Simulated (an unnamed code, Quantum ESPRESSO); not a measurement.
# Complex bands of CaF2, fluorite type, lattice constant set to 5.417 Å, part 4 of 4

How good a tunnel barrier is CaF2, fluorite type, lattice constant set to 5.417 Å?

Quantum ESPRESSO 7.5; plane-wave DFT, LDA, GBRV ultrasoft pseudopotentials; cross-check by the unnamed code with PAW datasets.

So far. Step 2 (Self-consistent run): The run needed 10 iterations to bring the estimated error under 1e-09 Ry.

### 5. Cross-check with the unnamed code

As a check, the same structure is run in the unnamed code.

Level of this step: plane-wave DFT, LDA, unnamed-code PAW (unnamed code).

input.yaml reads:

```yaml
crystal:
  lattice:
    - [3.8303974337, 0.0, 0.0]
    - [0.0, 3.8303974337, 0.0]
    - [0.0, 0.0, 5.417]
  atoms:
    - { symbol: Ca, position: [0.0, 0.0, 0.0] }
    - { symbol: F, position: [0.5, 0.0, 0.25] }
    - { symbol: F, position: [0.0, 0.5, 0.25] }
    - { symbol: Ca, position: [0.5, 0.5, 0.5] }
    - { symbol: F, position: [0.5, 0.0, 0.75] }
    - { symbol: F, position: [0.0, 0.5, 0.75] }
kpoints:
  mp_grid: { grid: [6, 6, 6] }
hamiltonian:
  xc: lda
scf:
  occupations: { method: fixed }
  convergence: { dr2_threshold: 1.0e-09 }
output:
  transmission:
    leads: [[0, 0]]
    kpoints: [[0, 0], [0.5, 0], [0.5, 0.5], [0.25, 0]]
    e_range: [-2.1, 9.9]
    de: 0.3
```

Started as:

```
> dft run input.yaml --threads 2 --pin off --max-ram 4096MiB --backend cpu --events-out ev --progress --plain --runs-dir out
```

Numbers of over 12 decimals in the logs are rounded to 6 here.

Output:

```text
Engine: dft, x86_64-unknown-linux-gnu
Pseudopotentials: kind: paw
Pseudopotential: Ca, paw, valence charge 10, recommended cutoff 420 eV (normal), Ca.paw
Pseudopotential: F, paw, valence charge 7, recommended cutoff 420 eV (normal), F.paw
Functional definition: SPW92
  exchange = slater_x
  correlation = pw_c
Crystal: 6 atoms, lattice volume = 79.478 Å³
Basis set: ecut = 420 eV, 1523 PW (Γ)
Bands: 30, of which v1, the nominal top of the filled ones, is band 24 counted from 1 (23 counted from 0)
Symmetry: 32 space group operations
Space group: Fm-3m (ITA 225), of the structure as read, at distance tolerance 4.3e-5 Å
k-points: 40 of 216
Non-local potential: Ca, projectors of the file, l = 0: 3, l = 1: 2, l = 2: 2
Non-local potential: F, projectors of the file, l = 0: 2, l = 1: 2, l = 2: 1
PAW form: soft (Blöchl's): semilocal exchange-correlation on the pseudo side does not see the compensation charge
PAW frozen core: Ca, regenerated for the run's functional, and the local potential with it (the file was generated under x = pbe(κ = 0.804, μ = 0.219515), c = pbe(β = 0.066725))
PAW frozen core: F, regenerated for the run's functional, and the local potential with it (the file was generated under x = pbe(κ = 0.804, μ = 0.219515), c = pbe(β = 0.066725))
PAW one-centre angular grid: Ca, 110 points (default); XC on 64 Gauss nodes
PAW one-centre angular grid: F, 110 points (default); XC on 64 Gauss nodes
Initial density: superposition of atomic densities (neutral atoms: chi_scale 0, normalization atom), corrected by the library's trained network
Initial wavefunctions: pseudopotential atomic-orbital guess
Functional: x = slater, c = lda
SCF iter   1: F=—  HF=-6733.319424 eV  |F-HF|=—  |Δ(HF+E_count)|=         —  Δρ=1.99e-2  dr2=2.27e-1  ethr=1.77e-3  ⟨swp⟩=5.0  Hψ=4666  notcnv=0  defer=137
preconditioner: auto → Resta (q_TF=auto, 2.508 Å⁻¹)  ε∞=3.4  [insulator: Δε(μ)=6.789 eV  Ē_g=17.825 eV  n_scr=20 (ndim 8)  ℏωp=27.6 eV  f_vac=0.112  ε∞_Penn≈3.4]
SCF iter   2: F=—  HF=-6733.255605 eV  |F-HF|=—  |Δ(HF+E_count)|=   6.38e-2  Δρ=5.48e-3  dr2=8.16e-3  ethr=4.73e-4  ⟨swp⟩=2.0  Hψ=2140  notcnv=0  defer=159
SCF iter   3: F=—  HF=-6733.253366 eV  |F-HF|=—  |Δ(HF+E_count)|=   2.24e-3  Δρ=2.30e-3  dr2=2.50e-3  ethr=1.70e-5  ⟨swp⟩=2.6  Hψ=1732  notcnv=0  defer=160
SCF iter   4: F=—  HF=-6733.252773 eV  |F-HF|=—  |Δ(HF+E_count)|=   5.93e-4  Δρ=6.63e-4  dr2=2.53e-4  ethr=5.20e-6  ⟨swp⟩=2.0  Hψ=1207  notcnv=0  defer=158
SCF iter   5: F=—  HF=-6733.252724 eV  |F-HF|=—  |Δ(HF+E_count)|=   4.89e-5  Δρ=9.52e-5  dr2=8.90e-6  ethr=5.27e-7  ⟨swp⟩=2.9  Hψ=1901  notcnv=0  defer=158
SCF iter   6: F=—  HF=-6733.252724 eV  |F-HF|=—  |Δ(HF+E_count)|=   7.43e-7  Δρ=1.31e-5  dr2=1.37e-7  ethr=1.85e-8  ⟨swp⟩=2.0  Hψ=1321  notcnv=0  defer=118
SCF iter   7: F=—  HF=-6733.252725 eV  |F-HF|=—  |Δ(HF+E_count)|=   1.42e-6  Δρ=1.80e-6  dr2=1.48e-9  ethr=2.86e-10  ⟨swp⟩=2.1  Hψ=1905  notcnv=0  defer=103
SCF iter   8: F=-6733.252725 eV  HF=-6733.252725 eV  |F-HF|=1.55e-11  |Δ(HF+E_count)|=   1.00e-9  Δρ=1.66e-7  dr2=1.45e-11  ethr=2.08e-12  ⟨swp⟩=9.4  Hψ=5054  notcnv=0
SCF 1 converged in 8 iterations: F = -6733.252725 eV  dr2 = 1.45e-11
  greatest PAW one-centre occupation: 0.996 electrons in one spin orbital (limit 2), on the Ca atom at site 3 (counted from 0), in its partial waves of l = 0
transmission: 10 of 40 steps passed
transmission: 20 of 40 steps passed
transmission: 30 of 40 steps passed
transmission: 40 of 40 steps passed
SCF converged after 8 iterations
Free energy (F): -6733.252725 eV
Harris-Foulkes:  -6733.252725 eV  (|F-HF|=1.55e-11)
Internal energy: -6733.252725 eV  (E = F + TS)
E sigma→0 (E₀):  -6733.252725 eV
Fermi energy:    3.134321 eV
--- Per-component energies (eV) ---
  E_band       = -373.893724
  E_kinetic    = 1379.621890
  E_local      = -3534.246563  (includes V_loc(G=0)·N_el)
  E_nonlocal   = 436.312029
  E_hartree    = 1246.429167
  E_xc         = -585.776641
  E_vxc        = -748.305321  (∫ρ·V_xc dr)
  E_paw        = -2382.701507  (= ΣΔE_a)
  E_vpaw       = -400.142251  (= ΣTr[D̂ρ^β])
  E_aug_tail   = 0.008026  (compensation charges beyond the density's cutoff)
  E_ewald      = -3293.918465
  E_core_change = 1.019338  (= ΣΔE_core)
  E_smearing   = -0.000000  (= −TS)
  E_closure    = -0.000000  (closes the sum)
  Σ components = -6733.252725   (vs F -6733.252725, Δ=0.00e0)
--- Band table (eV; the first three rows and the last of 40) ---
  k-point 0: bands = [... 20 lower, 2.8700, 2.8700, 2.8700, 3.1343, 10.2054, 11.0806, 12.2725, 12.2725, ... 2 higher]
  k-point 1: bands = [... 20 lower, 2.7749, 2.8757, 2.8757, 2.9542, 10.4575, 11.1712, 12.2543, 12.3314, ... 2 higher]
  k-point 2: bands = [... 20 lower, 2.8306, 2.8306, 2.8832, 2.8832, 11.1111, 11.4016, 12.1931, 12.4977, ... 2 higher]
  k-point 39: bands = [... 20 lower, 2.8355, 2.8355, 3.0379, 3.0379, 11.4245, 11.4245, 12.9081, 12.9081, ... 2 higher]
--- Transmission ---
  basis      : 129 plane waves across, 10 finite elements along
  points     : 4, as listed
  energies   : 41 from -2.100000 to 9.900000 eV about the Fermi level, 0.300000 eV apart; the leads are filled to 3.535542 eV, and channels, transmission and decay are at 3.600000 eV
  crystal 0  : F4Ca2, at the sites [0, 0], period 5.4170 Å: whole cells are its period
    offset         : up to 0.0000 Å between an atom of the period and one for which it stands
    channels       : 0.000000e0 a spin
    conductance    : none, the energies end too early or step too widely for 300 K: set another output.transmission.e_range or a lower de, or, where they end at an eighth of basis.ecutwfc, a higher one
    slowest decay  : 0.5066 /Å at (0.0000, 0.0000)
```

It took 8.1 s on 2 threads of AMD EPYC 9R45, shared host; peak memory 0.48 GiB.

This step gave:

```
free energy                                      : -6733.2527 eV
gap by band count                                : 7.071 eV
symmetry operations                              : 32
slowest decay at the grid energy nearest mid-gap : 0.5066 Å⁻¹
peak of the smallest κ at the zone centre        : 0.5070 Å⁻¹
peak of the smallest κ at (1/2, 0)               : 0.7017 Å⁻¹
peak of the smallest κ at (1/2, 1/2)             : 0.8566 Å⁻¹
peak of the smallest κ at (1/4, 0)               : 0.5988 Å⁻¹
valence top, on the run's zero                   : 3.134 eV
```

K across = (0, 0) in the cell's reciprocal vectors; values within 0.0025 1/Å of each other count once, columns are sorted by size at each energy, a dash where no further value was kept. The Im kz of the slowest decaying states by energy, zero at the highest filled level of the SCF mesh:

```csv
energy (eV),decay 1 (Å⁻¹),decay 2 (Å⁻¹),decay 3 (Å⁻¹)
-2.10,0.931,1.36,1.38
-1.80,0.931,1.35,1.37
-1.50,0.338,0.911,1.33
-1.20,0.445,0.872,1.32
-0.90,0.463,0.810,1.31
-0.60,0.388,0.702,1.29
-0.30,0.354,1.28,-
0.00,0.0199,0.200,0.587
0.30,0.238,0.282,0.735
0.60,0.325,0.338,0.824
0.90,0.380,0.387,0.889
1.20,0.413,0.434,0.938
1.50,0.439,0.472,0.979
1.80,0.460,0.503,1.01
2.10,0.477,0.528,1.04
2.40,0.489,0.550,1.06
2.70,0.498,0.568,1.08
3.00,0.504,0.582,1.06
3.30,0.507,0.595,1.03
3.60,0.507,0.604,1.01
4.20,0.496,0.617,0.956
4.50,0.485,0.620,0.926
4.80,0.471,0.622,0.894
5.10,0.452,0.621,0.860
5.40,0.428,0.618,0.824
5.70,0.399,0.614,0.784
6.00,0.361,0.607,0.741
6.30,0.314,0.599,0.693
6.60,0.251,0.587,0.638
6.90,0.154,0.573,0.766
7.20,0.498,0.556,0.741
7.50,0.397,0.536,0.715
8.10,0.481,0.653,0.739
8.40,0.443,0.612,0.636
8.70,0.120,0.396,0.501
9.00,0.0877,0.290,0.333
9.30,0.241,0.371,1.05
9.60,0.458,1.02,-
9.90,0.505,0.985,-
```

K across = (0, 0) in the cell's reciprocal vectors. Table of Re kz of states that move upwards by energy, zero at the highest filled level of the SCF mesh:

| energy (eV) | channel 1 (Å⁻¹) | channel 2 (Å⁻¹) | channel 3 (Å⁻¹) | channel 4 (Å⁻¹) |
| --- | --- | --- | --- | --- |
| -2.10 | 0.204 | 0.465 | 0.472 | 0.472 |
| -1.20 | -0.573 | -0.431 | - | - |
| -0.30 | -0.253 | -0.0736 | 0.403 | 0.403 |
| 0.00 | - | - | - | - |
| 0.60 | - | - | - | - |
| 1.20 | - | - | - | - |
| 2.10 | - | - | - | - |
| 3.00 | - | - | - | - |
| 3.90 | - | - | - | - |
| 4.80 | - | - | - | - |
| 5.70 | - | - | - | - |
| 6.60 | - | - | - | - |
| 7.20 | 0.137 | - | - | - |
| 8.10 | 0.256 | 0.418 | - | - |
| 9.00 | - | - | - | - |
| 9.90 | -0.486 | -0.360 | 0.281 | - |

K across = (1/2, 0) in the cell's reciprocal vectors; values within 0.0025 1/Å of each other count once, columns are sorted by size at each energy, a dash where no further value was kept. Table of Im kz of the slowest decaying states by energy, zero at the highest filled level of the SCF mesh:

```
energy (eV)  decay 1 (Å⁻¹)  decay 2 (Å⁻¹)  decay 3 (Å⁻¹)
      -2.10          0.577          0.584              -
      -1.80          0.374          0.379              -
      -1.50         0.0904              -              -
      -1.20          0.103          0.144              -
      -0.90         0.0617          0.247              -
      -0.60          0.418          0.502              -
      -0.30          0.571          0.638              -
       0.00          0.239          0.670          0.733
       0.30          0.352          0.742          0.804
       0.60          0.425          0.799          0.859
       0.90          0.480          0.845          0.904
       1.20          0.523          0.882          0.941
       1.50          0.558          0.914          0.970
       1.80          0.588          0.941          0.993
       2.10          0.612          0.964           1.01
       2.40          0.633          0.984           1.02
       2.70          0.650           1.00           1.03
       3.00          0.665           1.01           1.04
       3.30          0.677           1.03           1.03
       3.60          0.686           1.03           1.04
       4.20          0.698           1.01           1.05
       4.50          0.701          0.991           1.06
       4.80          0.702          0.973           1.06
       5.10          0.699          0.953           1.06
       5.40          0.694          0.931           1.06
       5.70          0.685          0.909           1.06
       6.00          0.671          0.887           1.06
       6.30          0.651          0.867           1.05
       6.60          0.625          0.849           1.04
       6.90          0.592          0.834           1.03
       7.20          0.550          0.821           1.02
       7.50          0.498          0.811           1.01
       8.10          0.353          0.800          0.965
       8.40          0.235          0.803          0.932
       8.70          0.817          0.883          0.919
       9.00          0.782          0.801          0.849
       9.30          0.550          0.591          0.895
       9.60          0.231          0.807          0.937
       9.90         0.0959          0.962           1.07
```

K across = (1/2, 1/2) in the cell's reciprocal vectors; values within 0.0025 1/Å of each other count once, columns are sorted by size at each energy, a dash where no further value was kept. Im kz of the slowest decaying states against energy, zero at the highest filled level of the SCF mesh:

```
energy (eV)  decay 1 (Å⁻¹)  decay 2 (Å⁻¹)  decay 3 (Å⁻¹)
      -2.10          0.408           1.25              -
      -1.50          0.298           1.08              -
      -0.90          0.535          0.819              -
      -0.30          0.176          0.659              -
       0.00         0.0541          0.355          0.704
       0.30          0.455          0.620          0.742
       0.90          0.582          0.800          0.896
       1.20          0.627          0.823          0.971
       1.80          0.696          0.858           1.07
       2.40          0.747          0.881           1.14
       3.00          0.787          0.893           1.18
       3.60          0.818          0.894           1.21
       4.20          0.842          0.883           1.22
       4.80          0.857          0.862           1.23
       5.40          0.813          0.879           1.23
       6.00          0.749          0.892           1.21
       6.60          0.658          0.904           1.19
       6.90          0.597          0.910           1.17
       7.50          0.421          0.921           1.13
       8.10          0.931           1.04           1.12
       8.70          0.273          0.925          0.942
       9.30          0.277          0.523          0.952
       9.90          0.959          0.979           1.00
```

K across = (1/4, 0) in the cell's reciprocal vectors; values within 0.0025 1/Å of each other count once, columns are sorted by size at each energy, a dash where no further value was kept. Im kz of the slowest decaying states against energy, zero at the highest filled level of the SCF mesh:

```
energy (eV)  decay 1 (Å⁻¹)  decay 2 (Å⁻¹)  decay 3 (Å⁻¹)
      -2.10          0.507          0.837           1.08
      -1.50          0.191          0.677          0.684
      -0.90          0.312          0.372          0.567
      -0.30          0.479          0.630          0.976
       0.00          0.153          0.220          0.643
       0.30          0.289          0.315          0.740
       0.90          0.425          0.863           1.06
       1.20          0.463          0.471          0.906
       1.80          0.518          0.538          0.972
       2.40          0.556          0.583           1.02
       3.00          0.581          0.615           1.06
       3.60          0.595          0.636           1.08
       4.20          0.599          0.647           1.07
       4.80          0.593          0.650           1.00
       5.40          0.574          0.644          0.936
       6.00          0.540          0.628          0.870
       6.60          0.484          0.595          0.805
       6.90          0.443          0.568          0.772
       7.50          0.322          0.471          0.677
       8.10          0.213          0.594          0.642
       8.70          0.504          0.551          0.624
       9.30          0.226          0.366           1.06
       9.90          0.191          0.475          0.962
```

### 6. A check by hand

T falls as exp(−2κd). With κ = 0.505 1/Å, 10 Å of barrier pass exp(−2 × 0.505 × 10) = 4.1e-5 of that channel, interfaces aside.

### 7. Outcome

| Quantity | Value |
| --- | --- |
| gap on the SCF mesh | 7.05 eV |
| smallest κ at mid-gap among the four k points, at the zone centre | 0.505 Å⁻¹ |
| peak of the smallest κ in the stop band at the zone centre | 0.505 Å⁻¹ |
| peak of the smallest κ in the stop band at (1/2, 0) | 0.700 Å⁻¹ |
| peak of the smallest κ in the stop band at (1/2, 1/2) | 0.855 Å⁻¹ |
| peak of the smallest κ in the stop band at (1/4, 0) | 0.597 Å⁻¹ |
| energy of the peak at the zone centre, over the highest filled level | 3.30 eV |
| peak at the zone centre by the unnamed code | 0.507 Å⁻¹ |

With a gap of 7.05 eV on the mesh, the smallest κ at mid-gap among the four k points, at the zone centre is 0.505 Å⁻¹ (LDA, GBRV ultrasoft). For a barrier with the Fermi level at mid-gap the slowest state found, at the zone centre, loses a factor of ten in probability every 2.3 Å or so. Stop bands away from the zone centre are mostly wider than the gap, so their peaks can lie above the conduction bottom. At the zone centre pwcond's peak is 0.505 and the unnamed code's 0.507 1/Å, 0 % apart. The cell is the a/√2 one, turned by 45°, with two primitive cells, so X along [001] folds onto kz = 0. A semilocal gap is too small, often by a third to a half and by more in narrow-gap crystals, so real barriers decay faster.

[Logs are printed without paths, hosts, clocks, repeated set-up lines and the standing remarks that a program may print on its own settings, such as how far it seeks lower states.]

[Hosts, paths, dates, database ids (printed as entryN), source tags and the programs' standing remarks are cut or masked in the printed files.]

[Maps of the electrostatic potential energy from the unnamed code leave out the sawtooth potential of an applied field or a dipole correction, so their vacuum need not be flat; planar profiles and work functions include it.]
